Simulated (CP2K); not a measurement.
# Core excitations of aniline, part 2 of 2

Wanted: line positions and strengths at the N K edge of aniline.

CP2K 2026.2; core excitations of aniline by linear-response TDDFT with core-valence separation.

So far. Step 4 (GW2X correction, N K edge): Against PBEh(45%) in aug-cc-pVDZ, the leading line moves by +5.38 eV, to 403.35 eV. Step 5 (Another basis, N K edge): For N1 the rule picks another line of the list in the two runs, so no shift is given.

## Step 6: Scalar relativity, N K edge

Level of this step: core excitations by linear-response TDDFT with core-valence separation, all-electron GAPW, PBEh(45%) (CP2K).

Changed: relativity from none to ZORA.

run.inp reads:

```
&GLOBAL
  PROJECT mol
  RUN_TYPE ENERGY
  PRINT_LEVEL LOW
  PREFERRED_DIAG_LIBRARY SCALAPACK
&END GLOBAL
&FORCE_EVAL
  &DFT
    BASIS_SET_FILE_NAME EMSL_BASIS_SETS
    POTENTIAL_FILE_NAME POTENTIAL
    AUTO_BASIS RI_XAS MEDIUM
    CHARGE 0
    &MGRID
      CUTOFF 300
      REL_CUTOFF 50
      NGRIDS 5
    &END MGRID
    &QS
      METHOD GAPW
    &END QS
    &POISSON
      PERIODIC NONE
      PSOLVER WAVELET
    &END POISSON
    &SCF
      SCF_GUESS ATOMIC
      EPS_SCF 1.0E-07
      MAX_SCF 60
    &END SCF
    &RELATIVISTIC
      METHOD ZORA
      ZORA_TYPE MP
      TRANSFORMATION ATOM
    &END RELATIVISTIC
    &XC
      &XC_FUNCTIONAL
        &HYB_GGA_XC_PBEH
          _BETA 0.45
        &END HYB_GGA_XC_PBEH
      &END XC_FUNCTIONAL
      &HF
        FRACTION 0.45
        &MEMORY
          MAX_MEMORY 6000
        &END MEMORY
      &END HF
    &END XC
    &XAS_TDP
      &DONOR_STATES
        DEFINE_EXCITED BY_INDEX
        ATOM_LIST 1
        STATE_TYPES 1s
        N_SEARCH 7
        LOCALIZE
      &END DONOR_STATES
      TAMM_DANCOFF T
      N_EXCITED 30
      GRID N 150 200
      &KERNEL
        RI_REGION 3
        &XC_FUNCTIONAL
          &HYB_GGA_XC_PBEH
            _BETA 0.45
          &END HYB_GGA_XC_PBEH
        &END XC_FUNCTIONAL
        &EXACT_EXCHANGE
          FRACTION 0.45
        &END EXACT_EXCHANGE
      &END KERNEL
    &END XAS_TDP
    &LOCALIZE
    &END LOCALIZE
  &END DFT
  &SUBSYS
    &CELL
      ABC 14 14 14
      PERIODIC NONE
    &END CELL
    &TOPOLOGY
      &CENTER_COORDINATES
      &END CENTER_COORDINATES
    &END TOPOLOGY
    &COORD
      N     2.282887   -0.328891    0.292438
      C     0.908879   -0.133378    0.115348
      C     0.295179    1.054412    0.554358
      C    -1.082421    1.227761    0.426814
      C    -1.880013    0.225896   -0.136880
      C    -1.273694   -0.957951   -0.570089
      C     0.103772   -1.141071   -0.446660
      H     2.707795   -1.014043   -0.325039
      H     2.835677    0.520518    0.357508
      H     0.907376    1.841816    0.997793
      H    -1.535473    2.158382    0.770521
      H    -2.955497    0.366331   -0.236285
      H    -1.878966   -1.749844   -1.012438
      H     0.564500   -2.069940   -0.787389
    &END COORD
    &KIND N
      BASIS_SET aug-cc-pVDZ
      POTENTIAL ALL
    &END KIND
    &KIND C
      BASIS_SET aug-cc-pVDZ
      POTENTIAL ALL
    &END KIND
    &KIND H
      BASIS_SET aug-cc-pVDZ
      POTENTIAL ALL
    &END KIND
  &END SUBSYS
&END FORCE_EVAL
```

Run with:

```
OMP_NUM_THREADS=4 cp2k.psmp -i run.inp -o run.out
```

Numbers of over 12 decimals in the logs are rounded to 6 here.

What it wrote:

```text
 [... SCF ...]
 Total energy:                                              -287.495055
 [...]
  # Start of calculations for donor state of type 1s for atom   1 of kind N
    The following localized MO(s) have been associated with the donor state(s)
    based on the overlap with the components of a minimal STO basis:
                                             Spin   MO index     overlap(sum)
                                                1          1          0.98727
    The next best overlap for spin 1 is 0.00000 for MO with index    1
    Mulliken population analysis retricted to the associated MO(s) yields:
                                                  Spin  MO index     charge
                                                     1         1      0.987
    Calculations done:
    First singlet XAS excitation energy (eV):                398.532367
  !===========================================================================!
  !     End of TDDFPT driven X-rays absorption spectroscopy calculations      !
  !===========================================================================!
 ENERGY| Total FORCE_EVAL ( QS ) energy [hartree]           -287.495055
```

It took 77 s on 4 threads of Arm Neoverse V1, shared host; peak memory 3 GiB.

Against PBEh(45%) in aug-cc-pVDZ, the leading line moves by +0.56 eV, to 398.53 eV.

## Step 7: Another input, N K edge

In this try the input is made faulty on purpose, to show what that does.

run.inp reads:

```
&GLOBAL
  PROJECT mol
  RUN_TYPE ENERGY
  PRINT_LEVEL LOW
  PREFERRED_DIAG_LIBRARY SCALAPACK
&END GLOBAL
&FORCE_EVAL
  &DFT
    BASIS_SET_FILE_NAME EMSL_BASIS_SETS
    POTENTIAL_FILE_NAME POTENTIAL
    AUTO_BASIS RI_XAS MEDIUM
    CHARGE 0
    &MGRID
      CUTOFF 300
      REL_CUTOFF 50
      NGRIDS 5
    &END MGRID
    &QS
      METHOD GAPW
    &END QS
    &POISSON
      PERIODIC NONE
      PSOLVER WAVELET
    &END POISSON
    &SCF
      SCF_GUESS ATOMIC
      EPS_SCF 1.0E-07
      MAX_SCF 60
    &END SCF
    &XC
      &XC_FUNCTIONAL
        &HYB_GGA_XC_PBEH
          _BETA 0.45
        &END HYB_GGA_XC_PBEH
      &END XC_FUNCTIONAL
      &HF
        FRACTION 0.45
        &MEMORY
          MAX_MEMORY 6000
        &END MEMORY
      &END HF
    &END XC
    &XAS_TDP
      &DONOR_STATES
        DEFINE_EXCITED BY_INDEX
        ATOM_LIST 1
        STATE_TYPES 1s
        N_SEARCH 7
        LOCALIZE
      &END DONOR_STATES
      TAMM_DANCOFF T
      N_EXCITED 30
      GRID N 150 200
      &KERNEL
        RI_REGION 3
        &XC_FUNCTIONAL
          &HYB_GGA_XC_PBEH
            _BETA 0.45
          &END HYB_GGA_XC_PBEH
        &END XC_FUNCTIONAL
        &EXACT_EXCHANGE
          FRACTION 0.45
        &END EXACT_EXCHANGE
      &END KERNEL
    &END XAS_TDP
    &LOCALIZE
    &END LOCALIZE
  &END DFT
  &SUBSYS
    &CELL
      ABC 8 8 8
      PERIODIC NONE
    &END CELL
    &TOPOLOGY
      &CENTER_COORDINATES
      &END CENTER_COORDINATES
    &END TOPOLOGY
    &COORD
      N     2.282887   -0.328891    0.292438
      C     0.908879   -0.133378    0.115348
      C     0.295179    1.054412    0.554358
      C    -1.082421    1.227761    0.426814
      C    -1.880013    0.225896   -0.136880
      C    -1.273694   -0.957951   -0.570089
      C     0.103772   -1.141071   -0.446660
      H     2.707795   -1.014043   -0.325039
      H     2.835677    0.520518    0.357508
      H     0.907376    1.841816    0.997793
      H    -1.535473    2.158382    0.770521
      H    -2.955497    0.366331   -0.236285
      H    -1.878966   -1.749844   -1.012438
      H     0.564500   -2.069940   -0.787389
    &END COORD
    &KIND N
      BASIS_SET aug-cc-pVDZ
      POTENTIAL ALL
    &END KIND
    &KIND C
      BASIS_SET aug-cc-pVDZ
      POTENTIAL ALL
    &END KIND
    &KIND H
      BASIS_SET aug-cc-pVDZ
      POTENTIAL ALL
    &END KIND
  &END SUBSYS
&END FORCE_EVAL
```

What it wrote:

```text
[banner, memory and clock lines left out]
 [... set-up lines ...]
 [... banner ...]
 TOTAL NUMBERS AND MAXIMUM NUMBERS
  Total number of            - Atomic kinds:                                   3
                             - Atoms:                                         14
                             - Shell sets:                                    91
                             - Shells:                                        98
                             - Primitive Cartesian functions:                168
                             - Cartesian basis functions:                    238
                             - Spherical basis functions:                    224
  Maximum angular momentum of the orbital basis functions:                     2
 SCF PARAMETERS         Density guess:                                    ATOMIC
                        max_scf:                                              60
                        max_scf_history:                                       0
                        max_diis:                                              4
                        eps_scf:                                        1.00E-07
                        eps_scf_history:                                0.00E+00
                        eps_diis:                                       1.00E-01
                        eps_eigval:                                     1.00E-05
                        level_shift [a.u.]:                             0.000000
                        Mixing method:                           DIRECT_P_MIXING
                        No outer SCF
 Extrapolation method: initial_guess
 Number of electrons:                                                         50
 Number of occupied orbitals:                                                 25
 Number of molecular orbitals:                                                25
 Number of orbital functions:                                                224
 Number of independent orbital functions:                                    224
 SCF WAVEFUNCTION OPTIMIZATION
  Step     Update method      Time    Convergence         Total energy    Change
 *** WARNING in pw/ps_wavelet_methods.F:234 :: Density non-zero on the ***
 *** edges of the unit cell: wrong results in WAVELET solver           ***
     1 P_Mix/Diag. 0.40E+00   13.1     7.86741822      -289.5810634292 -2.90E+02
 *** WARNING in pw/ps_wavelet_methods.F:234 :: Density non-zero on the ***
 *** edges of the unit cell: wrong results in WAVELET solver           ***
     2 P_Mix/Diag. 0.40E+00    1.5     6.11753772      -288.4093010065  1.17E+00
 *** WARNING in pw/ps_wavelet_methods.F:234 :: Density non-zero on the ***
 *** edges of the unit cell: wrong results in WAVELET solver           ***
     3 P_Mix/Diag. 0.40E+00    1.5     4.76962395      -287.8744343182  5.35E-01
 *** WARNING in pw/ps_wavelet_methods.F:234 :: Density non-zero on the ***
 *** edges of the unit cell: wrong results in WAVELET solver           ***
     4 P_Mix/Diag. 0.40E+00    1.5     3.51547788      -287.6186150554  2.56E-01
[...]
33 P_Mix/Diag. 0.40E+00    1.5     0.09524606      -287.3310987894  2.14E-08
[...]
34 DIIS/Diag.  0.10E-04    1.5     0.33646281      -287.3310987834  5.99E-09
[...]
35 P_Mix/Diag. 0.40E+00    1.5     0.00011137      -287.3310988448 -6.14E-08
[...]
36 DIIS/Diag.  0.29E-06    1.5     0.00123099      -287.3310988448 -4.55E-13
[...]
37 DIIS/Diag.  0.16E-06    1.5     0.00085221      -287.3310988448 -1.08E-12
[...]
38 DIIS/Diag.  0.84E-07    1.5     0.00084429      -287.3310988448 -1.42E-12
[...]
*** WARNING in pw/ps_wavelet_methods.F:234 :: Density non-zero on the ***
 *** edges of the unit cell: wrong results in WAVELET solver           ***
    59 DIIS/Diag.  0.12E-08    1.5     0.00000146      -287.3310988448 -3.41E-13
 *** WARNING in pw/ps_wavelet_methods.F:234 :: Density non-zero on the ***
 *** edges of the unit cell: wrong results in WAVELET solver           ***
    60 DIIS/Diag.  0.11E-08    1.5     0.00000129      -287.3310988448  1.14E-13
  Leaving inner SCF loop after reaching    60 steps.
  Electronic density on regular grids:        -36.9228394950       13.0771605050
  Core density on regular grids:               50.0000000000       -0.0000000000
  Hard and soft densities (Lebedev):         -283.5452703234     -270.4681094198
  Total Rho_soft + Rho1_hard - Rho1_soft      -50.0000003986
  Total charge density (r-space):              -0.0000003986
  Total Rho_soft + Rho0_soft (g-space):        -0.0000004723
  Overlap energy of the core charge distribution:               1.14454e-05
  Self energy of the core charge distribution:               -232.349374
  Core Hamiltonian energy:                                    -48.018669
  Hartree energy:                                              91.804710
  Exchange-correlation energy:                                 -9.492880
  Hartree-Fock Exchange energy:                               -18.078346
  GAPW| Exc from hard and soft atomic rho1:                   -14.180890
  GAPW| local Eh = 1 center integrals:                        -57.015661
  Total energy:                                              -287.331099
 *******************************************************************************
 *   ___                                                                       *
 *  /   \                                                                      *
 * [ABORT]                                                                     *
 *  \___/     SCF run NOT converged. To continue the calculation regardless,   *
 *    |             please set the keyword IGNORE_CONVERGENCE_FAILURE.         *
 *  O/|                                                                        *
 * /| |                                                                        *
 * / \                                                            qs_scf.F:702 *
 *******************************************************************************
```

Elapsed: 1.7 min, on 4 threads; peak memory 1.9 GiB.

The run stopped without converging, so none of its numbers is a property of the system.

The fault put into the input: the box is far too small for the diffuse states.

## Step 8: The N K edge level by level

| level | exact exchange (%) | N1 (eV) |
| --- | --- | --- |
| PBEh(45%) | 45 | 397.97 |
| PBEh(45%) + GW2X | 45 | 403.35 |

Leading lines.

## Step 9: What came out

```yaml
n_1s_ionisation_energy_pbeh_45_gw2x: N1 406.03 eV
n_k_edge_leading_lines_pbeh_45_gw2x: N1 403.35 eV
```

**Reading.** ZORA raises the N K line by 0.56 eV in this basis. Not shown: BHandHLYP at the N K edge, which gave a spurious low root or one that runs against the share of exact exchange. Lines are vertical, at one geometry, with no vibrational structure. GW2X ionisation energies and lines can be off by 1 to 2 eV either way, and a good line position may hide errors that cancel. These values hold no scalar relativity, about 0.2 eV for N 1s. Rydberg lines, and the discretised continuum above threshold, depend on the basis and the box.

[Banner, clock and machine lines of the logs are left out without a mark of their own.]

[Logs are printed without paths, hosts, clocks, repeated set-up lines and the standing remarks that a program may print on its own settings, such as how far it seeks lower states.]

[Hosts, paths, dates, database ids (printed as entryN), source tags and the programs' standing remarks are cut or masked in the printed files.]
